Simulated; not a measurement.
# The 1T-SiS2 bilayer (AA) between two gates

Aim: screening and gap of the neutral 1T-SiS2 bilayer (AA) between oppositely charged gates.

Method: plane-wave DFT, PBE-D3(BJ), built-in PAW.

## (1) The structure

The cell holds 6 atoms: 4 S and 2 Si. Its edges and angles: a = 3.300 Å, b = 3.300 Å, c = 44.178 Å, α = 90.0°, β = 90.0°, γ = 120.0°. Regions: layer 1: 1T-SiS2, 3 atoms (2 S and 1 Si); layer 2: 1T-SiS2, 3 atoms (2 S and 1 Si). Vacuum lies along c.

Coordinates:

```cif
data_structure
_symmetry_space_group_name_H-M 'P 1'
_symmetry_Int_Tables_number 1
_cell_length_a 3.3000
_cell_length_b 3.3000
_cell_length_c 44.1777
_cell_angle_alpha 90.000
_cell_angle_beta 90.000
_cell_angle_gamma 120.000
_cell_volume 416.64
loop_
_atom_site_label
_atom_site_type_symbol
_atom_site_fract_x
_atom_site_fract_y
_atom_site_fract_z
_atom_site_occupancy
S1 S 0.66667 0.33333 0.42555 1
Si2 Si 0.00000 0.00000 0.44580 1
S3 S 0.33333 0.66667 0.46605 1
S4 S 0.66667 0.33333 0.53395 1
Si5 Si 0.00000 0.00000 0.55420 1
S6 S 0.33333 0.66667 0.57445 1
```

## (2) Relaxation

The starting cell is a guess, so the in-plane lattice and the atoms are relaxed first, with the slab cut off from its images along the normal.

File input.yaml:

```yaml
crystal:
  lattice:
    - [3.3, 0.0, 0.0]
    - [-1.65, 2.8578838325, 0.0]
    - [0.0, 0.0, 44.1777087641]
  atoms:
    - { symbol: S, position: [0.6666666667, 0.3333333333, 0.4255539847] }
    - { symbol: Si, position: [0.0, 0.0, 0.4458001047] }
    - { symbol: S, position: [0.3333333333, 0.6666666667, 0.4660462246] }
    - { symbol: S, position: [0.6666666667, 0.3333333333, 0.5339537754] }
    - { symbol: Si, position: [0.0, 0.0, 0.5541998953] }
    - { symbol: S, position: [0.3333333333, 0.6666666667, 0.5744460153] }
  periodic: [true, true, false]
kpoints:
  mp_grid: { grid: [12, 12, 1] }
hamiltonian:
  xc: pbe
  dispersion: d3bj
scf:
  occupations: { method: fermi_dirac, width: 0.05 }
  convergence: { dr2_threshold: 1.0e-09 }
relax:
  f_tol: 0.004
  max_steps: 90
  cell: {}
output:
  write_potential: true
  write_density: true
  volumetric_format: npy
```

Command:

```sh
$ dft run input.yaml --threads 2 --pin off --max-ram 3072MiB --backend cpu --events-out ev --progress --plain --runs-dir out
```

Numbers of over 12 decimals in the logs are rounded to 6 here.

Log:

```text
Warning: relax.cell: scf.convergence.dr2_threshold = 1e-9 eV is looser than the 2.183243817e-10 eV advised for a relaxation that steers and ends on the stress (1e-10 eV for each atom of the cell: 6, times the square of relax.cell.stress_2d_tol = 0.05 N/m over 16.6 Å (the atoms' height at the walk's start and 5 Å past either face), 3.016e-2 GPa, over a crystal's default 0.05). What an SCF threshold leaves in a stress goes as its square root, and in the free energy as the threshold itself, and one threshold admits the most on a small cell: [figures from the program's tests cut] Set scf.convergence.dr2_threshold to 2.183243817e-10 eV or tighter. [rest of the remark cut]
Engine: dft, aarch64-unknown-linux-gnu
Pseudopotentials: kind: paw
Pseudopotential: S, paw, valence charge 6, recommended cutoff 420 eV (normal), S.paw
Pseudopotential: Si, paw, valence charge 4, recommended cutoff 420 eV (normal), Si.paw
Functional definition: PBE
  parameter kappa = 0.804
  parameter beta = 0.066725
  exchange = pbe_x(kappa = kappa, mu = beta*pi^2/3)
  correlation = pbe_c(beta = beta)
Crystal: 6 atoms, lattice volume = 416.641 Å³
Basis set: ecut = 420 eV, 8295 PW (Γ), exchange–correlation on 48×48×600 points (8 copies of the dense FFT grid, shifted against one another)
Bands: 22, of which v1, the nominal top of the filled ones, is band 16 counted from 1 (15 counted from 0)
Symmetry: 12 space group operations
Space group: P-3m1 (ITA 164), of the structure as read, at distance tolerance 7.5e-5 Å
k-points: 19 of 144
Non-local potential: S, projectors of the file, l = 0: 2, l = 1: 2, l = 2: 2
Non-local potential: Si, projectors of the file, l = 0: 2, l = 1: 2, l = 2: 2
PAW form: soft (Blöchl's): semilocal exchange-correlation on the pseudo side does not see the compensation charge
PAW one-centre angular grid: S, 110 points (default); XC on 64 Gauss nodes
PAW one-centre angular grid: Si, 110 points (default); XC on 64 Gauss nodes
Initial density: superposition of atomic densities (neutral atoms: chi_scale 0, normalization atom), corrected by the library's trained network
Initial wavefunctions: pseudopotential atomic-orbital guess
Functional: x = pbe(κ = 0.804, μ = 0.219515), c = pbe(β = 0.066725)
SCF iter   1: F=—  HF=-4879.261973 eV  |F-HF|=—  |Δ(HF+E_count)|=         —  Δρ=2.46e-3  dr2=2.76e-2  ethr=1.77e-3  ⟨swp⟩=16.5  Hψ=4776  notcnv=0
preconditioner: auto → Resta (q_TF=auto, 1.779 Å⁻¹)  ε∞=1.8  [insulator: Δε(μ)=0.726 eV  Ē_g=11.447 eV  σ=0.050 eV  W_gap=1.00  n_scr=24 (ndim 8)  ℏωp=10.3 eV  f_vac=0.758  D(μ)=0.00/eV (n_scr^D=0)  ε∞_Penn≈1.8  vacuum switching on, ρ_ref=9.5e-3 e/Å³]
SCF iter   2: F=—  HF=-4879.254434 eV  |F-HF|=—  |Δ(HF+E_count)|=   7.54e-3  Δρ=1.25e-3  dr2=1.02e-2  ethr=8.62e-5  ⟨swp⟩=4.2  Hψ=1387  notcnv=0  defer=24
SCF iter   3: F=—  HF=-4879.253957 eV  |F-HF|=—  |Δ(HF+E_count)|=   4.77e-4  Δρ=6.86e-4  dr2=4.09e-3  ethr=3.19e-5  ⟨swp⟩=3.1  Hψ=748  notcnv=0  defer=24
SCF iter   4: F=—  HF=-4879.254391 eV  |F-HF|=—  |Δ(HF+E_count)|=   4.34e-4  Δρ=1.69e-4  dr2=6.43e-5  ethr=1.28e-5  ⟨swp⟩=2.9  Hψ=685  notcnv=0  defer=24
SCF iter   5: F=—  HF=-4879.254426 eV  |F-HF|=—  |Δ(HF+E_count)|=   3.53e-5  Δρ=4.05e-5  dr2=6.84e-6  ethr=2.01e-7  ⟨swp⟩=3.3  Hψ=1030  notcnv=0  defer=24
SCF iter   6: F=—  HF=-4879.254429 eV  |F-HF|=—  |Δ(HF+E_count)|=   2.39e-6  Δρ=8.38e-6  dr2=5.55e-7  ethr=2.14e-8  ⟨swp⟩=3.5  Hψ=962  notcnv=0  defer=24
SCF iter   7: F=—  HF=-4879.254323 eV  |F-HF|=—  |Δ(HF+E_count)|=   1.05e-4  Δρ=1.97e-6  dr2=1.97e-8  ethr=1.73e-9  ⟨swp⟩=3.2  Hψ=892  notcnv=0  defer=24
SCF iter   8: F=—  HF=-4879.254323 eV  |F-HF|=—  |Δ(HF+E_count)|=   2.27e-8  Δρ=5.66e-7  dr2=1.57e-9  ethr=6.17e-11  ⟨swp⟩=3.6  Hψ=1047  notcnv=0  defer=24
SCF iter   9: F=-4879.254323 eV  HF=-4879.254323 eV  |F-HF|=2.27e-11  |Δ(HF+E_count)|=   1.10e-9  Δρ=1.03e-7  dr2=4.13e-11  ethr=3.13e-12  ⟨swp⟩=12.8  Hψ=3811  notcnv=0
SCF 1 converged in 9 iterations: F = -4879.254323 eV  dr2 = 4.13e-11
  greatest PAW one-centre occupation: 0.874 electrons in one spin orbital (limit 2), on the S atom at site 3 (counted from 0), in its partial waves of l = 0
relax step   1: F+E_penalty+E_count = -4879.25432348 eV  Δ(F+E_penalty+E_count) = +0.000e0 eV  max|allowed force component| = 6.327e0 eV/Å  Δτ_max = 0.0000 Å  P = +43.354 N/m  Ω = 416.641 Å³  fix = [c, alpha, beta]  reactions: c +0.000 N/m  (9 SCF iters, accepted)
Crystal: 6 atoms, lattice volume = 425.430 Å³
Basis set: ecut = 420 eV, 8439 PW (Γ), exchange–correlation on 48×48×600 points (8 copies of the dense FFT grid, shifted against one another)
Initial density: handed on by an earlier stage of this run
Initial wavefunctions: those handed on with the density
iter 1 solved again at ethr=2.39e-3 eV; its pass at ethr=3.10e-3 eV (dr2=7.66e-1 eV) is discarded
SCF iter   1: F=—  HF=-4883.336164 eV  |F-HF|=—  |Δ(HF+E_count)|=         —  Δρ=9.59e-3  dr2=7.43e-1  ethr=2.39e-3  ⟨swp⟩=1.3  Hψ=4180  notcnv=0
preconditioner: auto → Resta (q_TF=auto, 1.773 Å⁻¹)  ε∞=1.9  [insulator: Δε(μ)=0.448 eV  Ē_g=10.919 eV  σ=0.050 eV  W_gap=0.97  n_scr=24 (ndim 8)  ℏωp=10.2 eV  f_vac=0.749  D(μ)=0.03/eV (n_scr^D=0)  ε∞_Penn≈1.9  vacuum switching on, ρ_ref=8.6e-3 e/Å³]
SCF iter   2: F=—  HF=-4883.147703 eV  |F-HF|=—  |Δ(HF+E_count)|=   1.88e-1  Δρ=3.31e-3  dr2=2.87e-2  ethr=2.32e-3  ⟨swp⟩=3.7  Hψ=1099  notcnv=0  defer=7
preconditioner: auto → LDOS  [insulator: Δε(μ)=0.317 eV  Ē_g=10.918 eV  σ=0.050 eV  W_gap=0.91  n_scr=24 (ndim 8)  ℏωp=10.2 eV  f_vac=0.750  D(μ)=0.12/eV (n_scr^D=2)  ε∞_Penn≈1.9  β→1.0]
SCF iter   3: F=—  HF=-4883.143367 eV  |F-HF|=—  |Δ(HF+E_count)|=   4.34e-3  Δρ=1.03e-3  dr2=6.24e-3  ethr=8.98e-5  ⟨swp⟩=3.3  Hψ=1137  notcnv=0  defer=21
SCF iter   4: F=—  HF=-4883.143411 eV  |F-HF|=—  |Δ(HF+E_count)|=   4.40e-5  Δρ=5.30e-4  dr2=5.63e-3  ethr=1.95e-5  ⟨swp⟩=2.9  Hψ=810  notcnv=0  defer=21
SCF iter   5: F=—  HF=-4883.142457 eV  |F-HF|=—  |Δ(HF+E_count)|=   9.54e-4  Δρ=1.29e-4  dr2=1.86e-4  ethr=1.76e-5  ⟨swp⟩=2.9  Hψ=670  notcnv=0  defer=21
SCF iter   6: F=—  HF=-4883.142454 eV  |F-HF|=—  |Δ(HF+E_count)|=   3.08e-6  Δρ=2.33e-5  dr2=3.22e-6  ethr=5.82e-7  ⟨swp⟩=3.6  Hψ=975  notcnv=0  defer=21
SCF iter   7: F=—  HF=-4883.142252 eV  |F-HF|=—  |Δ(HF+E_count)|=   2.02e-4  Δρ=8.50e-6  dr2=4.11e-7  ethr=1.01e-8  ⟨swp⟩=3.5  Hψ=1005  notcnv=0  defer=20
SCF iter   8: F=—  HF=-4883.142252 eV  |F-HF|=—  |Δ(HF+E_count)|=   7.97e-9  Δρ=1.59e-6  dr2=1.27e-8  ethr=1.28e-9  ⟨swp⟩=3.1  Hψ=854  notcnv=0  defer=20
[...]
SCF iter   8: F=—  HF=-4884.538501 eV  |F-HF|=—  |Δ(HF+E_count)|=   9.46e-5  Δρ=1.89e-6  dr2=3.69e-8  ethr=8.15e-10  ⟨swp⟩=3.4  Hψ=1049  notcnv=0  defer=6
SCF iter   9: F=-4884.538501 eV  HF=-4884.538501 eV  |F-HF|=3.97e-10  |Δ(HF+E_count)|=  3.92e-10  Δρ=3.55e-7  dr2=4.53e-10  ethr=3.13e-12  ⟨swp⟩=11.1  Hψ=4249  notcnv=0
SCF 3 converged in 9 iterations: F = -4884.538501 eV  dr2 = 4.53e-10
  greatest PAW one-centre occupation: 0.869 electrons in one spin orbital (limit 2), on the S atom at site 3 (counted from 0), in its partial waves of l = 0
relax step   3: F+E_penalty+E_count = -4884.53850089 eV  Δ(F+E_penalty+E_count) = -1.396e0 eV  max|allowed force component| = 1.016e0 eV/Å  Δτ_max = 0.1944 Å  P = +1.432 N/m  Ω = 419.279 Å³  energy of the carried Pulay correction = -7.810e-5 eV  fix = [c, alpha, beta]  reactions: c +0.000 N/m  (9 SCF iters, accepted)
[...]
relax step   4: F+E_penalty+E_count = -4884.79694030 eV  Δ(F+E_penalty+E_count) = -2.584e-1 eV  max|allowed force component| = 2.430e-1 eV/Å  Δτ_max = 0.2000 Å  P = -0.441 N/m  Ω = 414.953 Å³  energy of the carried Pulay correction = +5.023e-5 eV  fix = [c, alpha, beta]  reactions: c -0.000 N/m  (9 SCF iters, accepted)
[...]
relax step   5: F+E_penalty+E_count = -4884.89989729 eV  Δ(F+E_penalty+E_count) = -1.030e-1 eV  max|allowed force component| = 7.682e-2 eV/Å  Δτ_max = 0.1944 Å  P = -0.501 N/m  Ω = 411.256 Å³  energy of the carried Pulay correction = +1.610e-4 eV  fix = [c, alpha, beta]  reactions: c -0.000 N/m  (10 SCF iters, accepted)
[...]
relax step   6: F+E_penalty+E_count = -4884.91633340 eV  Δ(F+E_penalty+E_count) = -1.644e-2 eV  max|allowed force component| = 6.845e-2 eV/Å  Δτ_max = 0.1159 Å  P = +0.636 N/m  Ω = 407.872 Å³  energy of the carried Pulay correction = +2.632e-4 eV  fix = [c, alpha, beta]  reactions: c +0.000 N/m  (10 SCF iters, accepted)
[...]
relax step   7: F+E_penalty+E_count = -4884.91753076 eV  Δ(F+E_penalty+E_count) = -1.197e-3 eV  max|allowed force component| = 1.251e-2 eV/Å  Δτ_max = 0.0205 Å  P = +0.063 N/m  Ω = 408.907 Å³  energy of the carried Pulay correction = +2.319e-4 eV  fix = [c, alpha, beta]  reactions: c +0.000 N/m  (10 SCF iters, accepted)
[...]
relax step   8: F+E_penalty+E_count = -4884.91758398 eV  Δ(F+E_penalty+E_count) = -5.322e-5 eV  max|allowed force component| = 4.846e-3 eV/Å  Δτ_max = 0.0066 Å  P = -0.019 N/m  Ω = 409.238 Å³  energy of the carried Pulay correction = +2.218e-4 eV  fix = [c, alpha, beta]  reactions: c -0.000 N/m  (7 SCF iters, accepted)
[...]
relax step   9: F+E_penalty+E_count = -4884.91759238 eV  Δ(F+E_penalty+E_count) = -8.402e-6 eV  max|allowed force component| = 2.090e-3 eV/Å  Δτ_max = 0.0016 Å  P = +0.002 N/m  Ω = 409.126 Å³  energy of the carried Pulay correction = +2.252e-4 eV  fix = [c, alpha, beta]  reactions: c +0.000 N/m  (6 SCF iters, accepted)
Initial wavefunctions: pseudopotential atomic-orbital guess (no wavefunctions were taken with the density)
iter 1 solved again at ethr=3.03e-7 eV; its pass at ethr=3.10e-3 eV (dr2=9.69e-5 eV) is discarded
SCF iter   1: F=—  HF=-4884.917734 eV  |F-HF|=—  |Δ(HF+E_count)|=         —  Δρ=4.00e-6  dr2=1.82e-8  ethr=3.03e-7  ⟨swp⟩=5.4  Hψ=6392  notcnv=0
eigensolver tolerance schedule: the retry pair's looser diagonalisation over-reported the residual by 5334.21 of it (diagonalisation noise at 1.09 of the residual, at the tolerance the schedule requests for it); recorded, not acted on — ethr = c·dr2/N_el stays at c = 1.0e-1
SCF iter   2: F=—  HF=-4884.917457 eV  |F-HF|=—  |Δ(HF+E_count)|=   2.77e-4  Δρ=2.13e-6  dr2=1.09e-8  ethr=5.67e-11  ⟨swp⟩=5.3  Hψ=1578  notcnv=0
SCF iter   3: F=—  HF=-4884.917457 eV  |F-HF|=—  |Δ(HF+E_count)|=   5.18e-9  Δρ=1.52e-6  dr2=1.52e-9  ethr=3.42e-11  ⟨swp⟩=2.7  Hψ=661  notcnv=0
SCF iter   4: F=-4884.917457 eV  HF=-4884.917457 eV  |F-HF|=7.00e-11  |Δ(HF+E_count)|=   9.87e-9  Δρ=2.38e-7  dr2=2.10e-10  ethr=3.13e-12  ⟨swp⟩=16.9  Hψ=4141  notcnv=0
SCF 10 converged in 4 iterations: F = -4884.917457 eV  dr2 = 2.10e-10
relax step  10: F+E_penalty+E_count = -4884.91745745 eV  Δ(F+E_penalty+E_count) = +1.349e-4 eV  max|allowed force component| = 2.073e-3 eV/Å  Δτ_max = 0.0000 Å  P = -0.007 N/m  Ω = 409.126 Å³  fix = [c, alpha, beta]  reactions: c -0.000 N/m  stress off target by 7.11e-3 N/m on what of the cell is left free  SCF on the basis re-selected at this cell (its energy is not comparable with the rows above)  (4 SCF iters)
basis re-selected at this cell: Δ(F+E_penalty+E_count) = +1.349e-4 eV, ΔP = -0.009 N/m vs the last step (what re-selecting the basis moved, of the pressure what is left beyond the Pulay correction that the steps carried, after the strain that the cell walked since its last selection, with what the two solves' SCF thresholds leave and, on support functions, any second-order correction that the steps lacked; it is no m [...]
SCF converged after 4 iterations
Free energy (F): -4884.917457 eV
Harris-Foulkes:  -4884.917457 eV  (|F-HF|=7.00e-11)
Internal energy: -4884.917457 eV  (E = F + TS)
E sigma→0 (E₀):  -4884.917457 eV
Entropy (-TS):   -0.000000 eV (-0.000 meV/atom)
Fermi energy:    -5.679328 eV
--- Per-component energies (eV) ---
  E_band       = -383.434601
  E_kinetic    = 519.825529
  E_local      = -74712.918917  (includes V_loc(G=0)·N_el)
  E_nonlocal   = 161.132677
  E_hartree    = 37061.019165
  E_xc         = -502.708456
  E_vxc        = -448.789859  (∫ρ·V_xc dr)
  E_paw        = -3426.491085  (= ΣΔE_a)
  E_vpaw       = -24.723141  (= ΣTr[D̂ρ^β])
  E_aug_tail   = 0.000017  (compensation charges beyond the density's cutoff)
  E_ewald      = 36017.013236
  E_disp       = -1.789622  (pairwise vdW)
  E_smearing   = -0.000000  (= −TS)
  E_closure    = -0.000000  (closes the sum)
  Σ components = -4884.917457   (vs F -4884.917457, Δ=0.00e0)
--- Forces (eV/Å), atoms counted from 1 ---
  atom   1  S      0.00000000     0.00000000     0.00181835
  atom   2  Si     0.00000000     0.00000000     0.00007164
  atom   3  S      0.00000000     0.00000000    -0.00207262
  atom   4  S      0.00000000     0.00000000     0.00207262
  atom   5  Si     0.00000000     0.00000000    -0.00007164
  atom   6  S      0.00000000     0.00000000    -0.00181835
  max |Σ_I F_I| component: 8.67e-19 eV/Å
--- 2D stress c σ (N/m, compression-positive) ---
       -0.007111       0.000000      -0.000000
        0.000000      -0.007111      -0.000000
       -0.000000      -0.000000      -0.000000
  P = ½ c Tr σ = -0.0071 N/m
--- Band table (eV; the first three rows and the last of 19) ---
  k-point 0: bands = [... 12 lower, -6.7655, -6.7655, -6.7562, -6.7562, -2.4409, -2.1518, -1.7773, -1.7484, ... 2 higher]
  k-point 1: bands = [... 12 lower, -6.9966, -6.8930, -6.4714, -6.4376, -2.1387, -2.0889, -1.4099, -1.2979, ... 2 higher]
  k-point 2: bands = [... 12 lower, -7.7566, -6.9509, -6.4480, -6.3888, -2.7633, -2.6215, -0.8664, -0.6738, ... 2 higher]
  k-point 18: bands = [... 12 lower, -7.7685, -7.7685, -7.3264, -7.3264, -3.5813, -3.0073, -0.2956, -0.2956, ... 2 higher]
  the weakly bound empty levels are not read free of the cell's end (no_gap_told)
--- Relaxed structure (9 steps of the walk, 9 accepted, 1 SCFs on fresh bases) ---
  F+E_penalty+E_count = -4884.91745745 eV   max|allowed force component| = 2.073e-3 eV/Å   (the final SCF, on the basis selected at the relaxed cell)
  cell:  # Å, volume = 409.1262 Å³
    - [3.270105, 0, 0]
    - [-1.635053, 2.831994, 0]
    - [0, 0, 44.1777087641]
  atoms:
    - { symbol: S, position: [0.666667, 0.333333, 0.404732] }
    - { symbol: Si, position: [-1.0965270286270992e-17, 0, 0.434734] }
    - { symbol: S, position: [0.333333, 0.666667, 0.464686] }
    - { symbol: S, position: [0.666667, 0.333333, 0.535314] }
    - { symbol: Si, position: [1.0965270286270992e-17, 0, 0.565266] }
    - { symbol: S, position: [0.333333, 0.666667, 0.595268] }
```

Elapsed: 2 min, on 2 threads of Arm Neoverse N1, shared host; peak memory 0.65 GiB; 4.1 min of CPU time.

Step by step:

```tsv
step	energy less that of the first step (eV)	largest force component (eV/Å)	volume (Å³)
1	0.0000	6.3270	416.64
2	-3.8879	3.5137	425.43
3	-5.2842	1.0156	419.28
4	-5.5426	0.2430	414.95
5	-5.6456	0.0768	411.26
6	-5.6620	0.0685	407.87
7	-5.6632	0.0125	408.91
8	-5.6633	0.0048	409.24
9	-5.6633	0.0021	409.13
10*	-5.6631	0.0021	409.13
```

Relaxation steps marked * repeat the geometry before them on a plane-wave basis chosen anew for their cell, so energy and pressure can jump there.

The run keeps the 12 symmetry operations that it works with, so distortions that break them were not tested.

```tsv
cell as run	before	after	change
a (Å)	3.300	3.270	-0.9 %
b (Å)	3.300	3.270	-0.9 %
```

The atoms that moved most (Å, along periodic axes as changes of fractional coordinates times the final cell, across vacuum about the mean position):

```tsv
atom	dx	dy	dz	length
S1	0.000	0.000	-0.920	0.920
S6	0.000	0.000	0.920	0.920
Si2	0.000	0.000	-0.489	0.489
Si5	0.000	0.000	0.489	0.489
S4	0.000	0.000	0.060	0.060
S3	0.000	0.000	-0.060	0.060
```

The relaxed structure:

```xyz
6
Lattice="3.2701 0.0000 0.0000 -1.6351 2.8320 0.0000 0.0000 0.0000 44.1777" Properties=species:S:1:pos:R:3
S     1.6351    0.9440   17.8801
Si    0.0000    0.0000   19.2055
S     0.0000    1.8880   20.5288
S     1.6351    0.9440   23.6489
Si    0.0000    0.0000   24.9722
S     0.0000    1.8880   26.2976
```

The lattice constant a goes from 3.300 to 3.270 Å.

(Continued in part 2 of 3.)

[Logs are printed without paths, hosts, clocks, repeated set-up lines and the standing remarks that a program may print on its own settings, such as how far it seeks lower states.]

[Hosts, paths, dates, database ids (printed as entryN), source tags and the programs' standing remarks are cut or masked in the printed files.]

[Maps of the electrostatic potential energy from the program leave out the sawtooth potential of an applied field or a dipole correction, so their vacuum need not be flat; planar profiles and work functions include it.]
